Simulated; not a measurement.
# Simulated STM of Al(100)-(3x1)-Cu, hollow site, part 3 of 3

What would an STM show on Al(100)-(3x1)-Cu, hollow site at several biases?

Plane-wave DFT, r2SCAN, built-in PAW (the session's first sound run).

So far, work function, upper face (eV): step 2 (relaxation) 4.32; step 3 (images and spectra) 4.29.

## (4) The same run with other settings

Level of this step: plane-wave DFT, r2SCAN, built-in PAW; Tersoff-Hamann images.

A run with a changed input: it repeats the earlier run that gave the images with kpoints.mp_grid.grid from [8, 20, 1] to [2, 5, 1]; its output block differs too.

File input.yaml:

```yaml
crystal:
  lattice:
    - [8.5913473914, 0.0, 0.0]
    - [0.0, 2.8637824638, 0.0]
    - [0.0, 0.0, 24.6738467719]
  atoms:
    - { symbol: Al, position: [0.1666666667, 0.5, 0.3444943173] }
    - { symbol: Al, position: [0.5000000017, 0.5, 0.3444943173] }
    - { symbol: Al, position: [0.8333333317, 0.5, 0.3444943173] }
    - { symbol: Al, position: [1.7e-09, 0.0, 0.4265650224] }
    - { symbol: Al, position: [0.3333333317, 0.0, 0.4265650224] }
    - { symbol: Al, position: [0.6666666667, 0.0, 0.4265650224] }
    - { symbol: Al, position: [0.1666666667, 0.5, 0.512075463] }
    - { symbol: Al, position: [0.5012852532, 0.5, 0.5067924835] }
    - { symbol: Al, position: [0.8320480801, 0.5, 0.5067924835] }
    - { symbol: Al, position: [-0.0243952372, 0.0, 0.5916052861] }
    - { symbol: Al, position: [0.3577285705, 0.0, 0.5916052861] }
    - { symbol: Al, position: [0.6666666667, 0.0, 0.5879487207] }
    - { symbol: Cu, position: [0.1666666667, 0.5, 0.6343664907] }
kpoints:
  mp_grid: { grid: [2, 5, 1] }
hamiltonian:
  xc: r2scan
scf:
  occupations: { method: fermi_dirac, width: 0.05 }
  convergence: { dr2_threshold: 1.0e-09 }
  n_extra_bands: 26
efield:
  axis: 3
  dipole_correction: true
  ramp_position: 0.97
  ramp_width: 0.06
output:
  band_densities: [{ e_range: [-0.7, 0] }, { e_range: [0, 0.7] }]
  write_potential: true
  write_density: true
  volumetric_format: npy
```

On the command line:

```bash
dft run input.yaml --threads 4 --pin off --max-ram 6144MiB --backend cpu --events-out ev --progress --plain --runs-dir out
```

Numbers of over 12 decimals in the logs are rounded to 6 here.

What it wrote:

```text
[...]
Crystal: 13 atoms, lattice volume = 607.069 Å³
Basis set: ecut = 500 eV, 15389 PW (Γ), exchange–correlation on 256×96×720 points (64 copies of the dense FFT grid, shifted against one another)
Bands: 54, of which v1, the nominal top of the filled ones, is band 28 counted from 1 (27 counted from 0)
Symmetry: 4 space group operations
[...]
k-points: 6 of 10
[...]
SCF iter   1: F=—  HF=-13112.487986 eV  |F-HF|=—  |Δ(HF+E_count)|=         —  Δρ=7.13e-3  dr2=6.86e-1  dr2_τ=4.56e-2  ethr=1.77e-3  p=-0.056 e·Å  D=-1.67e-2 V/Å  ΔV_dip=0.41 eV  dr2_dipole=1.89e-1  V_vac-E_F(+/−)=4.31/3.89 eV  ⟨swp⟩=7.7  Hψ=1716  notcnv=0  defer=70
[...]
SCF iter  14: F=-13112.516329 eV  HF=-13112.516329 eV  |F-HF|=5.46e-12  |Δ(HF+E_count)|=  8.00e-11  Δρ=7.05e-8  dr2=2.95e-11  dr2_τ=1.84e-13  ethr=1.00e-12  p=0.012 e·Å  D=3.50e-3 V/Å  ΔV_dip=-0.09 eV  dr2_dipole=1.15e-12  V_vac-E_F(+/−)=4.11/4.20 eV  ⟨swp⟩=3.5  Hψ=873  notcnv=0
SCF 1 converged in 14 iterations: F = -13112.516329 eV  dr2 = 2.95e-11
[...]
WARN: The input density's exchange-correlation potential varies sharply where the density is thin. Do not read a vacuum level from v_tot or v_xc, or from such a field of the output density. On a cell that repeats whose density bears no net charge and no dipole along the vacuum's axis use v_es (v_loc + v_h of the components); under efield.dipole_correction with no amplitude use v_es + v_field, which holds any external [...]
SCF converged after 14 iterations
[...]
Free energy (F): -13112.516329 eV
[...]
Internal energy: -13112.446576 eV  (E = F + TS)
E sigma→0 (E₀):  -13112.481453 eV
Entropy (-TS):   -0.069752 eV (-5.366 meV/atom)
Fermi energy:    0.316881 eV
Dipole field:    D = 0.003495 V/Å  (p = 0.011726 e·Å, saw-weighted, corrected)
Work function:   Φ+ = 4.1089 eV   Φ− = 4.1951 eV
[...]
--- Band table (eV; the first three rows and the last of 6) ---
  k-point 0: bands = [... 24 lower, -1.6299, -1.3383, -0.3576, -0.3473, 0.4873, 0.8061, 1.1537, 2.8779, ... 22 higher]
  k-point 1: bands = [... 24 lower, -0.9620, -0.6929, 0.3252, 0.3875, 0.4965, 1.1411, 1.4614, 1.8567, ... 22 higher]
  k-point 2: bands = [... 24 lower, -1.1127, -0.7614, -0.1823, 0.0408, 0.3912, 0.5497, 0.6616, 0.7908, ... 22 higher]
  k-point 5: bands = [... 24 lower, -1.1043, -0.4185, -0.3875, -0.1574, -0.0688, 0.2823, 0.3388, 0.8735, ... 22 higher]
--- Band densities, each state counted as filled ---
  window                                       electrons  max residual (eV)  cut levels
  e_range: [-0.7, 0]                            2.800000             2.8e-6           0
  e_range: [0, 0.7]                             6.000000             1.4e-4           0
```

Elapsed: 42 s, on 4 threads of Arm Neoverse N1, shared host; peak memory 2 GiB.

| quantity | this run | earlier run | difference |
| --- | --- | --- | --- |
| work function, upper face (eV) | 4.109 | 4.291 | -0.18 |
| work function, lower face (eV) | 4.195 | 4.375 | -0.18 |
| dipole along the normal (e·Å) | 0.01173 | 0.01149 | 2.3e-4 |
| decay constant at -0.7 V (Å⁻¹) | 1.242 | 1.266 | -0.024 |
| corrugation at -0.7 V, setpoint from 2.5 Å (Å) | 1.173 | 0.8760 | 0.30 |
| decay constant at +0.7 V (Å⁻¹) | 1.202 | 1.165 | 0.036 |
| corrugation at +0.7 V, setpoint from 2.5 Å (Å) | 1.084 | 1.068 | 0.017 |

What moves beyond 0.01 in its unit (for the dipole 0.5 % and 5e-5 e·Å, for corrugations under 0.1 Å a tenth of their size): corrugation at -0.7 V, setpoint from 2.5 Å (+0.297 Å), work function, upper face (-0.182 eV), work function, lower face (-0.18 eV), dipole along the normal (+0.000231 e·Å) and decay constant at +0.7 V (+0.0364 Å⁻¹), among others.

The change shows in the results, which are not taken further.

## (5) A changed input

Another changed input: it repeats the earlier run that gave the images with total_charge to 1; its output block differs too.

Changes to input.yaml since step 4:

```diff
@@ -20,3 +20,3 @@
 kpoints:
-  mp_grid: { grid: [2, 5, 1] }
+  mp_grid: { grid: [8, 20, 1] }
 hamiltonian:
@@ -37 +37,2 @@
   volumetric_format: npy
+total_charge: 1
```

What it wrote:

```text
Error: efield: with total_charge ≠ 0 without external_charges — the saw-weighted dipole of a charged cell depends on the ramp position (the isolated-slab reference a dipole correction restores does not exist for a charged slab), so the field energy is ill-defined under the jellium convention; neutralise the cell or drop the efield: block, which crystal.periodic lets a charged slab do
```

Run time: 0.03 s. Hardware: 4 threads; peak memory 0.033 GiB.

The input was rejected at the start.

The program's message: “Error: efield: with total_charge ≠ 0 without external_charges — the saw-weighted dipole of a charged cell depends on the ramp position (the isolated-slab reference a dipole correction restores does no …”

## (6) What came out

```json
{"work function": "4.29 eV", "filled states, sample bias -0.2 V, setpoint the mean density at 2.5 Å": "corrugation 0.96 Å, highest over Cu", "filled states, sample bias -0.2 V, setpoint the mean density at 4 Å": "corrugation 0.94 Å, highest over Cu", "filled states, sample bias -0.7 V, setpoint the mean density at 2.5 Å": "corrugation 0.88 Å, highest over Cu", "filled states, sample bias -0.7 V, setpoint the mean density at 4 Å": "corrugation 0.90 Å, highest over Cu", "filled states, sample bias -1.5 V, setpoint the mean density at 2.5 Å": "corrugation 0.86 Å, highest over Cu", "filled states, sample bias -1.5 V, setpoint the mean density at 4 Å": "corrugation 0.82 Å, highest over Cu", "empty states, sample bias +0.2 V, setpoint the mean density at 2.5 Å": "corrugation 1.1 Å, highest over Cu", "empty states, sample bias +0.2 V, setpoint the mean density at 4 Å": "corrugation 1.2 Å, highest over Cu", "empty states, sample bias +0.7 V, setpoint the mean density at 2.5 Å": "corrugation 1.1 Å, highest over Cu", "empty states, sample bias +0.7 V, setpoint the mean density at 4 Å": "corrugation 1.2 Å, highest over Cu", "empty states, sample bias +1.5 V, setpoint the mean density at 2.5 Å": "corrugation 1.4 Å, highest over Cu", "empty states, sample bias +1.5 V, setpoint the mean density at 4 Å": "corrugation 1.2 Å, highest over Cu"}
```

What this shows: The bright spots lie over Cu in the filled states and over Cu in the empty states, with corrugations from 0.82 to 1.4 Å. Between 3 and 5 Å the density falls as exp(−2κz) with κ from 0.97 to 1.30 Å⁻¹, so the current drops by a factor of 6.9 to 13 per ångström. The Tersoff-Hamann model takes an s-wave tip and leaves out forces between tip and sample. Images nearer than 3 Å are at the edge of what it can describe. The in-plane cell was held at the value typed in, not relaxed.

[Logs are printed without paths, hosts, clocks, repeated set-up lines and the standing remarks that a program may print on its own settings, such as how far it seeks lower states.]

[Hosts, paths, dates, database ids (printed as entryN), source tags and the programs' standing remarks are cut or masked in the printed files.]
